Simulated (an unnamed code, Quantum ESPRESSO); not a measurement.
# SrTl (Pm-3m): electron-phonon coupling, part 2 of 4

Aim: phonons of metallic SrTl (Pm-3m) and how strongly they couple to the electrons.

Quantum ESPRESSO 7.5; DFT LDA, scalar-relativistic, plane waves, PseudoDojo norm-conserving pseudopotentials.

So far. Step 2 (A probe with smearing): No gap opens on this mesh, so smearing is kept; the start stands at -1.8 GPa. Step 4 (Self-consistent run for the response): The cell stands at -0.008 GPa, close enough for phonons. The relaxed cell has a = 3.951 Å (conventional setting).

The database entry behind the starting cell is an old determination (1933), so it need not match the best structure at ambient conditions.

### 7. Linear response on the mesh

Linear response treats each wavevector in the unit cell, with no supercell; the 2×2×2 mesh fixes the range of the force constants to be had. The change of the potential is kept for the electron-phonon matrix elements.

File ph.in:

```
phonons
&INPUTPH
  prefix          = 'x'
  outdir          = './tmp'
  fildyn          = 'x.dyn'
  tr2_ph          = 1.0d-18
  alpha_mix(1)    = 0.4
  nmix_ph         = 8
  ldisp           = .true.
  nq1             = 2
  nq2             = 2
  nq3             = 2
  electron_phonon = 'interpolated'
  fildvscf        = 'dvscf'
  el_ph_sigma     = 0.005
  el_ph_nsigma    = 10
/
```

On the command line:

```console
OMP_NUM_THREADS=1 mpirun -n 4 ph.x -nk 4 -in ph.in > ph.out
```

Log:

```text
[banners, grids, parts of the stress and lines that vanish by symmetry left out]
[banner, memory and clock lines left out]
Program PHONON v.7.5

     ./tmp/x.save/

     IMPORTANT: XC functional enforced from input :
     Exchange-correlation= PW
                           (   1   4   0   0   0   0   0)
     Any further DFT definition will be discarded
     Please, verify this is what you really want

     G-vector sticks info

     Reading collected, re-writing distributed wavefunctions in ./tmp/

     Dynamical matrices for ( 2, 2, 2)  uniform grid of q-points
     (   4 q-points):
       N         xq(1)         xq(2)         xq(3)
       1   0.000000000   0.000000000   0.000000000
       2   0.000000000   0.000000000  -0.500000000
       3   0.000000000  -0.500000000  -0.500000000
       4  -0.500000000  -0.500000000  -0.500000000

     Number and degeneracy of irreps per q-point
       N         xq(1)         xq(2)         xq(3)   N irreps
       1   0.000000000   0.000000000   0.000000000       2
        3   3
       2   0.000000000   0.000000000  -0.500000000       4
[...]
3   0.000000000  -0.500000000  -0.500000000       4
[...]
4  -0.500000000  -0.500000000  -0.500000000       2
        3   3

     Saving dvscf to file. Distribute only q points, not irreducible representations.

     Calculation of q =    0.0000000   0.0000000   0.0000000

     phonons

     bravais-lattice index     =            0
     lattice parameter (alat)  =       7.4666  a.u.
     unit-cell volume          =     416.2573 (a.u.)^3
     number of atoms/cell      =            2
     number of atomic types    =            2
     kinetic-energy cut-off    =      68.0000  Ry
     charge density cut-off    =     272.0000  Ry
     convergence threshold     =      1.0E-18
     beta                      =       0.4000
     number of iterations used =            8
     Exchange-correlation= PW
                           (   1   4   0   0   0   0   0)

     celldm(1)=    7.46656  celldm(2)=    0.00000  celldm(3)=    0.00000
     celldm(4)=    0.00000  celldm(5)=    0.00000  celldm(6)=    0.00000

     crystal axes: (cart. coord. in units of alat)
               a(1) = (  1.0000  0.0000  0.0000 )
               a(2) = (  0.0000  1.0000  0.0000 )
               a(3) = (  0.0000  0.0000  1.0000 )

     reciprocal axes: (cart. coord. in units 2 pi/alat)
               b(1) = (  1.0000  0.0000  0.0000 )
               b(2) = (  0.0000  1.0000  0.0000 )
               b(3) = (  0.0000  0.0000  1.0000 )

     Atoms inside the unit cell:

     Cartesian axes

     site n.  atom      mass           positions (alat units)
        1  Sr     87.6200   tau(    1) = (    0.00000    0.00000    0.00000  )
        2  Tl    204.3800   tau(    2) = (    0.50000    0.50000    0.50000  )

     Computing dynamical matrix for
                    q = (   0.0000000   0.0000000   0.0000000 )

     49 Sym.Ops. (with q -> -q+G )

     G cutoff =  384.1054  (  31463 G-vectors)     FFT grid: ( 40, 40, 40)

     number of k points=    35  Gaussian smearing, width (Ry)=  0.0200

     PseudoPot. # 1 for Sr read from file:
     ./pseudo/Sr.upf
     Pseudo is Norm-conserving + core correction, Zval = 10.0

     PseudoPot. # 2 for Tl read from file:
     ./pseudo/Tl.upf
     Pseudo is Norm-conserving + core correction, Zval = 13.0

     Mode symmetry, O_h (m-3m)  point group:

     Atomic displacements:
     There are    2 irreducible representations

     Representation     1      3 modes -  To be done

     Representation     2      3 modes -  To be done

     Alpha used in Ewald sum =   2.6000

     Representation #   1 modes #   1   2   3

     Self-consistent Calculation
      iter #   1   av.it.:   7.6
      thresh= 1.000E-02 alpha_mix =  0.400 |ddv_scf|^2 =  2.573E-06
      iter #   2   av.it.:  12.1
      thresh= 1.604E-04 alpha_mix =  0.400 |ddv_scf|^2 =  1.329E-08
      iter #   3   av.it.:  12.5
      thresh= 1.153E-05 alpha_mix =  0.400 |ddv_scf|^2 =  1.780E-09
      iter #   4   av.it.:  12.5
      thresh= 4.219E-06 alpha_mix =  0.400 |ddv_scf|^2 =  5.839E-11
[...]
End of self-consistent calculation

     Convergence has been achieved

     Representation #   2 modes #   4   5   6

     Self-consistent Calculation
[...]
End of self-consistent calculation

     Convergence has been achieved

     Number of q in the star =    1
     List of q in the star:
[...]
Diagonalizing the dynamical matrix

     q = (    0.000000000   0.000000000   0.000000000 )

 **************************************************************************
     freq (    1) =       0.024965 [THz] =       0.832746 [cm-1]
     freq (    2) =       0.024965 [THz] =       0.832746 [cm-1]
     freq (    3) =       0.024965 [THz] =       0.832746 [cm-1]
     freq (    4) =       2.944490 [THz] =      98.217616 [cm-1]
     freq (    5) =       2.944490 [THz] =      98.217616 [cm-1]
     freq (    6) =       2.944490 [THz] =      98.217616 [cm-1]
 **************************************************************************

     Mode symmetry, O_h (m-3m)  point group:

     freq (   1-   3) =          0.8  [cm-1]   --> T_1u G_15  G_4- I
     freq (   4-   6) =         98.2  [cm-1]   --> T_1u G_15  G_4- I
     Electron-phonon interaction  ...

     [... narrower broadenings left out ...]
     Gaussian Broadening:   0.020 Ry, ngauss=   0
     DOS =  8.009121 states/spin/Ry/Unit Cell at Ef=  9.682523 eV
     lambda(    1)=  0.0000   gamma=    0.03 GHz
     lambda(    2)=  0.0000   gamma=    0.03 GHz
     lambda(    3)=  0.0000   gamma=    0.03 GHz
     lambda(    4)=  0.0086   gamma=    0.57 GHz
     lambda(    5)=  0.0080   gamma=    0.53 GHz
     lambda(    6)=  0.0082   gamma=    0.54 GHz
     [... wider broadenings left out ...]

     Number of q in the star =    1
     List of q in the star:
[...]
Calculation of q =    0.0000000   0.0000000  -0.5000000
     [... set-up and bands at k+q left out ...]

     Mode symmetry, D_4h(4/mmm) point group:

     Atomic displacements:
     There are    4 irreducible representations

     Representation     1      1 modes -  To be done

     Representation     2      2 modes -  To be done

[...]
Message from routine init_vloc:
     Interpolation table for Vloc re-allocated

     Alpha used in Ewald sum =   2.6000

     Representation #   1 mode #   1

     Self-consistent Calculation

[...]
[... iterations left out ...]
[...]
End of self-consistent calculation

     Convergence has been achieved

     Representation #   2 modes #   2   3

     Self-consistent Calculation

[...]
[... iterations left out ...]
[...]
End of self-consistent calculation

     Convergence has been achieved

     Representation #   3 mode #   4

[...]
[... iterations left out ...]
[...]
Convergence has been achieved

     Representation #   4 modes #   5   6

[...]
[... iterations left out ...]
[...]
Convergence has been achieved

     Number of q in the star =    3
     List of q in the star:
[...]
Diagonalizing the dynamical matrix

     q = (    0.000000000   0.000000000  -0.500000000 )

 **************************************************************************
     freq (    1) =       1.290709 [THz] =      43.053417 [cm-1]
     freq (    2) =       1.672342 [THz] =      55.783317 [cm-1]
     freq (    3) =       1.672342 [THz] =      55.783317 [cm-1]
     freq (    4) =       2.578080 [THz] =      85.995488 [cm-1]
     freq (    5) =       2.578080 [THz] =      85.995488 [cm-1]
     freq (    6) =       3.452815 [THz] =     115.173522 [cm-1]
 **************************************************************************

     Mode symmetry, D_4h(4/mmm) point group:

     freq (   1-   1) =         43.1  [cm-1]   --> A_1g X_1  M_1
     freq (   2-   3) =         55.8  [cm-1]   --> E_g  X_5  M_5
     freq (   4-   5) =         86.0  [cm-1]   --> E_u  X_5' M_5'
     freq (   6-   6) =        115.2  [cm-1]   --> A_2u X_4' M_4'
     Electron-phonon interaction  ...

     [... narrower broadenings left out ...]
     Gaussian Broadening:   0.020 Ry, ngauss=   0
     DOS =  8.009121 states/spin/Ry/Unit Cell at Ef=  9.682523 eV
     lambda(    1)=  0.6333   gamma=    8.07 GHz
     lambda(    2)=  0.0348   gamma=    0.75 GHz
     lambda(    3)=  0.0345   gamma=    0.74 GHz
     lambda(    4)=  0.0072   gamma=    0.37 GHz
     lambda(    5)=  0.0073   gamma=    0.37 GHz
     lambda(    6)=  0.1237   gamma=   11.28 GHz
     [... wider broadenings left out ...]

     Number of q in the star =    3
     List of q in the star:
[...]
Calculation of q =    0.0000000  -0.5000000  -0.5000000
     [... set-up and bands at k+q left out ...]

     Mode symmetry, D_4h(4/mmm) point group:

     Atomic displacements:
     There are    4 irreducible representations

[...]
Alpha used in Ewald sum =   2.6000

     Representation #   1 mode #   1

[...]
Convergence has been achieved

     Representation #   2 mode #   2

[...]
Convergence has been achieved

     Representation #   3 modes #   3   4

[...]
Convergence has been achieved

     Representation #   4 modes #   5   6

[...]
Convergence has been achieved

     Number of q in the star =    3
     List of q in the star:
[...]
Diagonalizing the dynamical matrix

     q = (    0.000000000  -0.500000000  -0.500000000 )

 **************************************************************************
     freq (    1) =       0.219155 [THz] =       7.310217 [cm-1]
     freq (    2) =       0.219155 [THz] =       7.310217 [cm-1]
     freq (    3) =       1.710099 [THz] =      57.042759 [cm-1]
     freq (    4) =       2.116530 [THz] =      70.599841 [cm-1]
     freq (    5) =       3.698550 [THz] =     123.370353 [cm-1]
     freq (    6) =       3.698550 [THz] =     123.370353 [cm-1]
 **************************************************************************

     Mode symmetry, D_4h(4/mmm) point group:

     freq (   1-   2) =          7.3  [cm-1]   --> E_u  X_5' M_5'
     freq (   3-   3) =         57.0  [cm-1]   --> B_1u X_2' M_2'
     freq (   4-   4) =         70.6  [cm-1]   --> A_2u X_4' M_4'
     freq (   5-   6) =        123.4  [cm-1]   --> E_u  X_5' M_5'
     Electron-phonon interaction  ...

     [... narrower broadenings left out ...]
     Gaussian Broadening:   0.020 Ry, ngauss=   0
     DOS =  8.009121 states/spin/Ry/Unit Cell at Ef=  9.682523 eV
     lambda(    1)=  0.0000   gamma=    3.21 GHz
     lambda(    2)=  0.0000   gamma=    3.30 GHz
     lambda(    3)=  0.0356   gamma=    0.80 GHz
     lambda(    4)=  0.0100   gamma=    0.34 GHz
     lambda(    5)=  0.0407   gamma=    4.25 GHz
     lambda(    6)=  0.0416   gamma=    4.35 GHz
     [... wider broadenings left out ...]

     Number of q in the star =    3
     List of q in the star:
[...]
Calculation of q =   -0.5000000  -0.5000000  -0.5000000
     [... set-up and bands at k+q left out ...]

     Mode symmetry, O_h (m-3m)  point group:

     Atomic displacements:
     There are    2 irreducible representations

     Representation     1      3 modes -  To be done

     Representation     2      3 modes -  To be done

     Alpha used in Ewald sum =   2.6000

     Representation #   1 modes #   1   2   3

     Self-consistent Calculation

[...]
[... iterations left out ...]
[...]
End of self-consistent calculation

     Convergence has been achieved

     Representation #   2 modes #   4   5   6

     Self-consistent Calculation

      iter #   1   av.it.:   6.5
      thresh= 1.000E-02 alpha_mix =  0.400 |ddv_scf|^2 =  1.848E-06

      [... iterations left out ...]
      iter #   9   av.it.:  11.7
      thresh= 1.184E-10 alpha_mix =  0.400 |ddv_scf|^2 =  3.857E-19

     End of self-consistent calculation

     Convergence has been achieved

     Number of q in the star =    1
     List of q in the star:
          1  -0.500000000  -0.500000000  -0.500000000

     Diagonalizing the dynamical matrix

     q = (   -0.500000000  -0.500000000  -0.500000000 )

 **************************************************************************
     freq (    1) =       1.166614 [THz] =      38.914045 [cm-1]
     freq (    2) =       1.166614 [THz] =      38.914045 [cm-1]
     freq (    3) =       1.166614 [THz] =      38.914045 [cm-1]
     freq (    4) =       3.365752 [THz] =     112.269389 [cm-1]
     freq (    5) =       3.365752 [THz] =     112.269389 [cm-1]
     freq (    6) =       3.365752 [THz] =     112.269389 [cm-1]
 **************************************************************************

     Mode symmetry, O_h (m-3m)  point group:

     freq (   1-   3) =         38.9  [cm-1]   --> T_2g G_25' G_5+
     freq (   4-   6) =        112.3  [cm-1]   --> T_1u G_15  G_4-
     Electron-phonon interaction  ...

     [... narrower broadenings left out ...]
     Gaussian Broadening:   0.020 Ry, ngauss=   0
     DOS =  8.009121 states/spin/Ry/Unit Cell at Ef=  9.682523 eV
     lambda(    1)=  1.1148   gamma=   11.60 GHz
     lambda(    2)=  1.1816   gamma=   12.30 GHz
     lambda(    3)=  1.1428   gamma=   11.90 GHz
     lambda(    4)=  0.0412   gamma=    3.57 GHz
     lambda(    5)=  0.0429   gamma=    3.72 GHz
     lambda(    6)=  0.0391   gamma=    3.39 GHz
     [... wider broadenings left out ...]

     Number of q in the star =    1
     List of q in the star:
          1  -0.500000000  -0.500000000  -0.500000000


[key lines of the parts left out:]
the Fermi energy is     9.6658 ev
```

Numbers from this step:

| Quantity | Value |
| --- | --- |
| largest acoustic frequency at the zone centre before the sum rule | 0.83 cm⁻¹ |
| highest optical zone-centre mode (no LO-TO term) | 98.22 cm⁻¹ |
| lowest optical zone-centre mode | 98.22 cm⁻¹ |
| lowest mode on the q mesh (acoustic ones at the zone centre apart) | 7.31 cm⁻¹ |

Frequencies (cm⁻¹) at each irreducible wavevector; negative means imaginary. Frequencies by wavevector:

```csv
q (fractions),star,mode 1,mode 2,mode 3,mode 4,mode 5,mode 6
0 0 0,1,0.83,0.83,0.83,98.22,98.22,98.22
0 0 -0.5,3,43.05,55.78,55.78,86,86,115.2
0 -0.5 -0.5,3,7.31,7.31,57.04,70.6,123.4,123.4
-0.5 -0.5 -0.5,1,38.91,38.91,38.91,112.3,112.3,112.3
```

Couplings of single modes at a Gaussian broadening of 0.02 Ry, as ph.x prints them; it sets λ to zero for modes under 20 cm⁻¹. Mode couplings:

```csv
q (fractions),mode,frequency (cm⁻¹),λ,linewidth γ (GHz)
0 0 -0.5,1,43.05,0.6333,8.07
0 0 -0.5,2,55.78,0.0348,0.75
0 0 -0.5,3,55.78,0.0345,0.74
0 0 -0.5,4,86,0.0072,0.37
0 0 -0.5,5,86,0.0073,0.37
0 0 -0.5,6,115.2,0.1237,11.28
0 -0.5 -0.5,1,7.31,0,3.21
0 -0.5 -0.5,2,7.31,0,3.3
0 -0.5 -0.5,3,57.04,0.0356,0.8
0 -0.5 -0.5,4,70.6,0.01,0.34
0 -0.5 -0.5,5,123.4,0.0407,4.25
0 -0.5 -0.5,6,123.4,0.0416,4.35
-0.5 -0.5 -0.5,1,38.91,1.115,11.6
-0.5 -0.5 -0.5,2,38.91,1.182,12.3
-0.5 -0.5 -0.5,3,38.91,1.143,11.9
-0.5 -0.5 -0.5,4,112.3,0.0412,3.57
-0.5 -0.5 -0.5,5,112.3,0.0429,3.72
-0.5 -0.5 -0.5,6,112.3,0.0391,3.39
```

Optical modes; normalised displacements of the dynamical-matrix file. Modes at Γ, with each element's share of the kinetic energy:

```csv
mode,frequency (cm⁻¹),symmetry,Sr %,Tl %
1,98.2,T1u,70,30
2,98.2,T1u,70,30
3,98.2,T1u,70,30
```

Displacements in mode 1 (98.2 cm⁻¹), the largest set to 1:
```
Sr1  0.00  0.00 -1.00
Tl2  0.00  0.00  0.43
```

The acoustic modes at Γ come out as far as 0.8 cm⁻¹ from zero, where they should vanish, a small numerical error.

### 8. Fourier transform to real space

The dynamical matrices of the mesh are Fourier-transformed to force constants in real space.

File q2r.in:

```
&INPUT
  fildyn = 'x.dyn'
  zasr   = 'crystal'
  flfrc  = 'x.fc'
  la2F   = .true.
/
```

On the command line:

```console
q2r.x < q2r.in > q2r.out
```

Log:

```text
[banners, grids, parts of the stress and lines that vanish by symmetry left out]
[banner, memory and clock lines left out]
Program Q2R v.7.5

  reading grid info from file x.dyn0

  reading force constants from file x.dyn1
  Dielectric Tensor not found
  nqs=            1
 q=   0.00000000  0.00000000  0.00000000
  reading force constants from file x.dyn2
  nqs=            3
 q=   0.00000000  0.00000000 -0.50000000
[...]
reading force constants from file x.dyn3
  nqs=            3
[...]
q=  -0.50000000  0.00000000 -0.50000000
  reading force constants from file x.dyn4
  nqs=            1
 q=  -0.50000000 -0.50000000 -0.50000000

      q-space grid ok, #points =    8

      fft-check success (sum of imaginary terms < 10^-12)

   Preparing gamma for a2F

 Broadening =      0.005
      q-space grid ok, #points =    8

      fft-check success (sum of imaginary terms < 10^-12)

 Broadening =      0.010
[...]
Broadening =      0.045
      q-space grid ok, #points =    8

      fft-check success (sum of imaginary terms < 10^-12)

 Broadening =      0.050
      q-space grid ok, #points =    8

      fft-check success (sum of imaginary terms < 10^-12)
```

(Continued in part 3 of 4.)

[Host names and launcher messages were left out of these logs when they were recorded.]

[Logs are printed without paths, hosts, clocks, repeated set-up lines and the standing remarks that a program may print on its own settings, such as how far it seeks lower states.]

[Hosts, paths, dates, database ids (printed as entryN), source tags and the programs' standing remarks are cut or masked in the printed files.]
